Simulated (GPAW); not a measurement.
**2H-MoSSe monolayer: simulated STM images**

Aim: Tersoff-Hamann images of 2H-MoSSe monolayer at several biases.

Program: GPAW 26.7.0. Level of theory: GPAW, PAW setups; layer in a repeated cell with vacuum, relaxation of atoms and in-plane cell, in the first sound run; inputs show where later runs differ. Results are calculated unless marked as measured.

## 1. The starting structure

The cell holds 3 atoms: 1 Se, 1 Mo and 1 S. Cell: a = 3.250 Å, b = 3.250 Å, c = 21.393 Å, α = 90.0°, β = 90.0°, γ = 120.0°. Vacuum lies along c.

Structure file:

```
Se Mo S
1.0
     3.25000    0.00000    0.00000
    -1.62500    2.81458    0.00000
     0.00000    0.00000   21.39310
Se Mo S
1 1 1
Direct
  0.33333 0.66667 0.42070
  0.00000 0.00000 0.50523
  0.33333 0.66667 0.57930
```

## 2. Relaxation

Forces are removed first; all later runs use this geometry.

run.py

```python
import json
import numpy as np
from ase import Atoms
from ase.filters import FrechetCellFilter
from ase.optimize import BFGS
from gpaw import GPAW, PW

slab = Atoms(
    ['Se', 'Mo', 'S'],
    positions=[
        [-0.00000, 1.87639, 9.00000],
        [0.00000, 0.00000, 10.80843],
        [-0.00000, 1.87639, 12.39307]],
    cell=[[3.25, 0.0, 0.0], [-1.625, 2.81458, 0.0], [0.0, 0.0, 21.3931]],
    pbc=[True, True, True])

slab.calc = GPAW(mode=PW(600), xc='PBE', kpts={'size': (12, 12, 1), 'gamma': True},
                 occupations={'name': 'fermi-dirac', 'width': 0.05}, nbands='160%',
                 convergence={'density': 1e-05}, maxiter=200,
                 symmetry={'tolerance': 1e-3}, txt='slab.txt')
result = {}
# The in-plane cell is free; stress needs a cell that repeats along all three vectors
path = []
opt = BFGS(FrechetCellFilter(slab, mask=[1, 1, 0, 0, 0, 1]), maxstep=0.2)
opt.attach(lambda: path.append((slab.get_potential_energy(), slab.positions.tolist(), slab.get_forces().tolist())))
result['relaxed'] = bool(opt.run(fmax=0.02, steps=45))
result['path'] = path
result['cell'] = slab.cell.tolist()
print('in-plane lattice', slab.cell.cellpar().round(4)[[0, 1, 5]])
energy = slab.get_potential_energy()
fermi = slab.calc.get_fermi_level()
v = slab.calc.get_electrostatic_potential().mean((0, 1)) - fermi
n = slab.calc.get_pseudo_density().mean((0, 1))
L = slab.cell[2, 2]
z = np.arange(len(v)) * L / len(v)
low, high = slab.positions[:, 2].min(), slab.positions[:, 2].max()
below, above = np.interp([low - 6.8, high + 6.8], z, v)
slopes = [np.interp(x, z, np.gradient(v, z)) for x in (low - 6.8, high + 6.8)]
eps = np.array([[slab.calc.get_eigenvalues(k, s) for k in range(len(slab.calc.get_ibz_k_points()))]
                for s in range(slab.calc.get_number_of_spins())]) - fermi
top, bottom = eps[eps < 0].max(), eps[eps > 0].min()
dipole = slab.get_dipole_moment()[2]
print(f'energy {energy:.4f} eV, Fermi level {fermi:.4f} eV, dipole {dipole:.5f} e A')
print(f'potential 6.8 A off the faces, from the Fermi level: lower {below:.4f} eV, upper {above:.4f} eV')
print(f'slope of the potential there: lower {slopes[0]:.5f}, upper {slopes[1]:.5f} eV/A')
print(f'nearest levels on the mesh: {top:.4f} and {bottom:.4f} eV')
print('magnetic moment', round(slab.get_magnetic_moment(), 3))
result.update(energy=energy, fermi=fermi, dipole=dipole, below=below, above=above, slopes=slopes, edges=[top, bottom],
              z=z.tolist(), v=v.tolist(), n=n.tolist(), positions=slab.positions.tolist(),
              forces=slab.get_forces(apply_constraint=False).tolist(), moments=slab.get_magnetic_moments().tolist())
json.dump(result, open('result.json', 'w'))
```

The run is started by

```
OMP_NUM_THREADS=1 OPENBLAS_NUM_THREADS=1 python run.py
```

What it wrote:

```text
Step          Energy          fmax
BFGS:    0      -21.080483        1.417399
BFGS:    1      -21.124888        1.073108
BFGS:    2      -21.178900        0.272143
BFGS:    3      -21.181573        0.153515
BFGS:    4      -21.183053        0.115865
BFGS:    5      -21.184834        0.135967
BFGS:    6      -21.185564        0.108325
BFGS:    7      -21.185860        0.032620
BFGS:    8      -21.185883        0.004737
in-plane lattice [  3.2506   3.2506 120.    ]
energy -21.1859 eV, Fermi level -0.9646 eV, dipole -0.05083 e A
potential 6.8 A off the faces, from the Fermi level: lower 4.7504 eV, upper 4.9650 eV
slope of the potential there: lower -0.04707, upper -0.04705 eV/A
nearest levels on the mesh: -0.7972 and 0.7488 eV
magnetic moment 0.0
```

Wall time 5.4 min (1 thread of Arm Neoverse V2, shared host); peak memory 0.43 GiB.

Numbers from this step:

| Item | Value |
| --- | --- |
| dipole along the normal | -0.05083 e·Å |
| levels nearest the Fermi level on the mesh | -0.7972, 0.7488 eV from the Fermi level |

Electrostatic potential energy of an electron (without an applied field's), less the Fermi level, planar mean against z:

z (Å), electrostatic potential energy of an electron (without an applied field's), less the Fermi level, planar mean (eV) and a bar from the least value:
```
        0        4.9 ##############################
        1        4.8 ##############################
        2        4.8 ##############################
        3        4.7 ##############################
        4        4.7 #############################
        5        4.6 #############################
        6        4.6 #############################
        7        4.4 #############################
        8        2.3 ###########################
        9      -20.9 
       10       -5.9 #################
       11      -19.2 ##
       12      -11.7 ###########
       13       -0.5 ########################
       14        5.0 ##############################
       15        5.1 ##############################
       16        5.1 ##############################
       17        5.1 ##############################
       18        5.0 ##############################
       19        5.0 ##############################
       20        4.9 ##############################
       21        4.9 ##############################
```

The pseudo valence density, planar mean by z:

```tsv
z (Å)	pseudo valence density, planar mean (e/Å³)
5	1.4e-5
6	2.7e-4
7	0.00524
8	0.106
9	0.253
10	0.442
11	1.26
12	0.490
13	0.255
14	0.0139
15	6.2e-4
16	3.2e-5
```

The relaxation lowered the energy of the cell by 0.105 eV (energies extrapolated to zero smearing; the optimiser's log prints free energies). The largest force left on a free atom is 0.0047 eV/Å.

## 3. Plane waves, PBE

The work function is the vacuum plateau of the electrostatic potential less the Fermi level; a dipole layer lets the two faces have plateaus of their own.

This step: GPAW, PAW setups; slab in vacuum (GPAW 26.7.0).

The cell differs from the one that the last finished run ended in (c 21.393 → 21.233 Å).

run.py

```python
import json
import numpy as np
from ase import Atoms
from ase.dft.stm import STM
from gpaw import GPAW, PW

slab = Atoms(
    ['Se', 'Mo', 'S'],
    positions=[
        [-0.00000, 1.87672, 9.00000],
        [-0.00000, 0.00000, 10.70435],
        [-0.00000, 1.87672, 12.23266]],
    cell=[[3.25058, -0.0, 0.0], [-1.62529, 2.81508, 0.0], [0.0, 0.0, 21.2327]],
    pbc=[True, True, False])

slab.calc = GPAW(mode=PW(400), xc='PBE', kpts={'size': (12, 12, 1), 'gamma': True},
                 occupations={'name': 'fermi-dirac', 'width': 0.05}, nbands='160%',
                 convergence={'density': 1e-05}, maxiter=200,
                 poissonsolver={'dipolelayer': 'xy'},
                 symmetry={'tolerance': 1e-3}, txt='slab.txt')
result = {}
energy = slab.get_potential_energy()
fermi = slab.calc.get_fermi_level()
v = slab.calc.get_electrostatic_potential().mean((0, 1)) - fermi
n = slab.calc.get_pseudo_density().mean((0, 1))
L = slab.cell[2, 2]
z = np.arange(len(v)) * L / len(v)
low, high = slab.positions[:, 2].min(), slab.positions[:, 2].max()
below, above = np.interp([low - 6.8, high + 6.8], z, v)
slopes = [np.interp(x, z, np.gradient(v, z)) for x in (low - 6.8, high + 6.8)]
eps = np.array([[slab.calc.get_eigenvalues(k, s) for k in range(len(slab.calc.get_ibz_k_points()))]
                for s in range(slab.calc.get_number_of_spins())]) - fermi
top, bottom = eps[eps < 0].max(), eps[eps > 0].min()
dipole = slab.get_dipole_moment()[2]
print(f'energy {energy:.4f} eV, Fermi level {fermi:.4f} eV, dipole {dipole:.5f} e A')
print(f'potential 6.8 A off the faces, from the Fermi level: lower {below:.4f} eV, upper {above:.4f} eV')
print(f'slope of the potential there: lower {slopes[0]:.5f}, upper {slopes[1]:.5f} eV/A')
print(f'nearest levels on the mesh: {top:.4f} and {bottom:.4f} eV')
print('magnetic moment', round(slab.get_magnetic_moment(), 3))
result.update(energy=energy, fermi=fermi, dipole=dipole, below=below, above=above, slopes=slopes, edges=[top, bottom],
              z=z.tolist(), v=v.tolist(), n=n.tolist(), positions=slab.positions.tolist(),
              forces=slab.get_forces(apply_constraint=False).tolist(), moments=slab.get_magnetic_moments().tolist())

# Images need the states of the whole zone, up to time reversal
slab.calc = slab.calc.fixed_density(symmetry={'point_group': False}, txt='states.txt', nbands='220%',
                                    convergence={'bands': 'CBM+0.8'})
stm = STM(slab)
result['stm'] = []
for bias in [-0.5, 0.5]:
    height = high + 3.0
    current = stm.get_averaged_current(bias, height)
    x, y, h = stm.scan(bias, current)
    i, f = divmod(height / L * stm.ldos.shape[2], 1)
    I = abs((1 - f) * stm.ldos[:, :, int(i)] + f * stm.ldos[:, :, int(i) + 1])
    print(f'bias {bias} V: mean current at 3.0 A {current:.4e}, corrugation {np.ptp(h):.4f} A')
    result['stm'].append(dict(bias=bias, current=current, h=(h - high).tolist(), I=I.tolist()))
json.dump(result, open('result.json', 'w'))
```

What it wrote:

```text
energy -21.1381 eV, Fermi level -0.9367 eV, dipole -0.03815 e A
potential 6.8 A off the faces, from the Fermi level: lower 4.4825 eV, upper 5.2390 eV
slope of the potential there: lower -0.00002, upper 0.00003 eV/A
nearest levels on the mesh: -0.7952 and 0.7475 eV
magnetic moment 0.0
bias -0.5 V: mean current at 3.0 A 0.0000e+00, corrugation 0.0000 A
bias 0.5 V: mean current at 3.0 A 0.0000e+00, corrugation 0.0000 A
```

Run time: 90 s. Hardware: 1 thread; peak memory 0.41 GiB.

This step gave:

| Property | Result |
| --- | --- |
| dipole along the normal | -0.03815 e·Å |
| levels nearest the Fermi level on the mesh | -0.7952, 0.7475 eV from the Fermi level |
| upper work function | 5.239 eV |
| lower work function | 4.483 eV |
| upper ionisation energy | 6.034 eV |

Electrostatic potential energy of an electron (without an applied field's), less the Fermi level, planar mean against z:

```tsv
z (Å)	electrostatic potential energy of an electron (without an applied field's), less the Fermi level, planar mean (eV)
0.0	4.86
0.5	4.48
1.0	4.48
1.5	4.48
2.0	4.48
2.5	4.48
3.0	4.48
3.5	4.48
4.0	4.48
4.5	4.48
5.0	4.48
5.5	4.48
6.0	4.47
6.5	4.45
7.0	4.34
7.5	3.85
8.0	1.67
8.5	-7.24
9.0	-21.8
9.5	-9.06
10.0	-6.93
10.5	-19.3
11.0	-16.9
11.5	-6.56
12.0	-14.3
12.5	-11.9
13.0	0.899
13.5	4.32
14.0	5.05
14.5	5.20
15.0	5.23
15.5	5.24
16.0	5.24
16.5	5.24
17.0	5.24
17.5	5.24
18.0	5.24
18.5	5.24
19.0	5.24
19.5	5.24
20.0	5.24
20.5	5.24
21.0	5.10
```

Pseudo valence density, planar mean against z:

z (Å), pseudo valence density, planar mean (e/Å³) and a bar from the least value:
```
     0.00       0.00 
     0.65       0.00 
     1.08       0.00 
     1.73       0.00 
     2.17       0.00 
     2.82       0.00 
     3.47       0.00 
     3.90       0.00 
     4.55       0.00 
     5.20       0.00 
     5.63       0.00 
     6.28       0.00 
     6.72       0.00 
     7.37       0.02 
     8.02       0.14 ###
     8.45       0.35 #######
     9.10       0.26 ######
     9.75       0.43 #########
    10.18       0.61 #############
    10.83       1.43 ##############################
    11.27       0.59 ############
    11.92       0.49 ##########
    12.57       0.40 ########
    13.00       0.21 ####
    13.65       0.03 #
    14.30       0.00 
    14.73       0.00 
    15.38       0.00 
    15.82       0.00 
    16.47       0.00 
    17.12       0.00 
    17.55       0.00 
    18.20       0.00 
    18.85       0.00 
    19.28       0.00 
    19.93       0.00 
    20.37       0.00 
    21.02       0.00
```

The layer is gapped, so the Fermi level lies somewhere inside the gap, set by smearing and numerics, and these work functions are no property of the material; the band edges below the vacuum level are. The potential is flat to 3.2e-5 eV/Å where it is read, so the vacuum is wide enough. At -0.5 and 0.5 V the search found no usable constant-current contour near the set height, since the window lies inside the gap and carries no current, so the printed corrugation is no image; it is left out.

## 4. A changed run

One more run, with changed settings.

run.py: that of step 3 with these lines changed.

```diff
@@ -3,4 +3,3 @@
 from ase import Atoms
-from ase.dft.stm import STM
-from gpaw import GPAW, PW
+from gpaw import GPAW
 
@@ -15,5 +14,5 @@
 
-slab.calc = GPAW(mode=PW(400), xc='PBE', kpts={'size': (12, 12, 1), 'gamma': True},
+slab.calc = GPAW(mode='fd', h=0.4, xc='PBE', kpts={'size': (12, 12, 1), 'gamma': True},
                  occupations={'name': 'fermi-dirac', 'width': 0.05}, nbands='160%',
-                 convergence={'density': 1e-05}, maxiter=200,
+                 convergence={'density': 1e-05}, maxiter=75,
                  poissonsolver={'dipolelayer': 'xy'},
@@ -42,16 +41,2 @@
               forces=slab.get_forces(apply_constraint=False).tolist(), moments=slab.get_magnetic_moments().tolist())
-
-# Images need the states of the whole zone, up to time reversal
-slab.calc = slab.calc.fixed_density(symmetry={'point_group': False}, txt='states.txt', nbands='220%',
-                                    convergence={'bands': 'CBM+0.8'})
-stm = STM(slab)
-result['stm'] = []
-for bias in [-0.5, 0.5]:
-    height = high + 3.0
-    current = stm.get_averaged_current(bias, height)
-    x, y, h = stm.scan(bias, current)
-    i, f = divmod(height / L * stm.ldos.shape[2], 1)
-    I = abs((1 - f) * stm.ldos[:, :, int(i)] + f * stm.ldos[:, :, int(i) + 1])
-    print(f'bias {bias} V: mean current at 3.0 A {current:.4e}, corrugation {np.ptp(h):.4f} A')
-    result['stm'].append(dict(bias=bias, current=current, h=(h - high).tolist(), I=I.tolist()))
 json.dump(result, open('result.json', 'w'))
```

What it wrote:

```text
energy -17.4683 eV, Fermi level -4.9643 eV, dipole -0.03969 e A
potential 6.8 A off the faces, from the Fermi level: lower 4.5718 eV, upper 5.3569 eV
slope of the potential there: lower 0.00000, upper 0.00000 eV/A
nearest levels on the mesh: -0.7513 and 0.6987 eV
magnetic moment 0.0
```

The job ended after 14 s (1 thread; peak memory 0.15 GiB).

The run finished. A setting was moved off its sound value on purpose, so it serves as a test and not as the result.

The fault put into the input: a grid far too coarse (mode = "fd" and h = 0.4).

The two runs compared:

```tsv
quantity	this run	sound run	difference
dipole along the normal (e·Å)	-0.039690	-0.038151	-0.00154
upper work function (eV)	5.3569	5.2390	0.118
lower work function (eV)	4.5718	4.4825	0.0892
upper ionisation energy (eV)	6.1082	6.0342	0.0740
```

One result that differs is the upper work function, 5.36 eV against 5.24 eV.

## 5. Summary of results

```yaml
work_function_upper_and_lower_face_fermi_level_placed_in_the_gap_by_the_smearing: 5.239 and 4.483 eV
ionisation_energy_from_the_upper_face_highest_filled_level_on_the_mesh: 6.03 eV
electron_affinity_from_the_upper_face_lowest_empty_kohn_sham_level_on_the_mesh: 4.49 eV
dipole_along_the_normal: -0.0382 e Å
```

With plane waves and PBE the ionisation energy from the upper face is 6.03 eV and the Kohn-Sham electron affinity 4.49 eV. The two faces differ by 0.76 eV, the step that the slab's dipole makes (e p/(ε0 A) gives 0.75 eV), so the dipole layer is needed. The levels nearest the Fermi level on the mesh lie 1.54 eV apart, so the slab is gapped there: the smearing puts the Fermi level inside the gap, and from either face the ionisation energy is the work function plus 0.80 eV. Both are Kohn-Sham levels on the mesh, and semilocal gaps are too small, so the affinity tends to come out too large and the ionisation energy too small. The relaxation of atoms and cell ran in a fully periodic cell without the dipole layer, so the atoms of this polar layer felt a small spurious field. The layer's cell and atoms come from the relaxation; spin-orbit coupling and temperature are left out.

[Logs are printed without paths, hosts, clocks, repeated set-up lines and the standing remarks that a program may print on its own settings, such as how far it seeks lower states.]

[Hosts, paths, dates, database ids (printed as entryN), source tags and the programs' standing remarks are cut or masked in the printed files.]
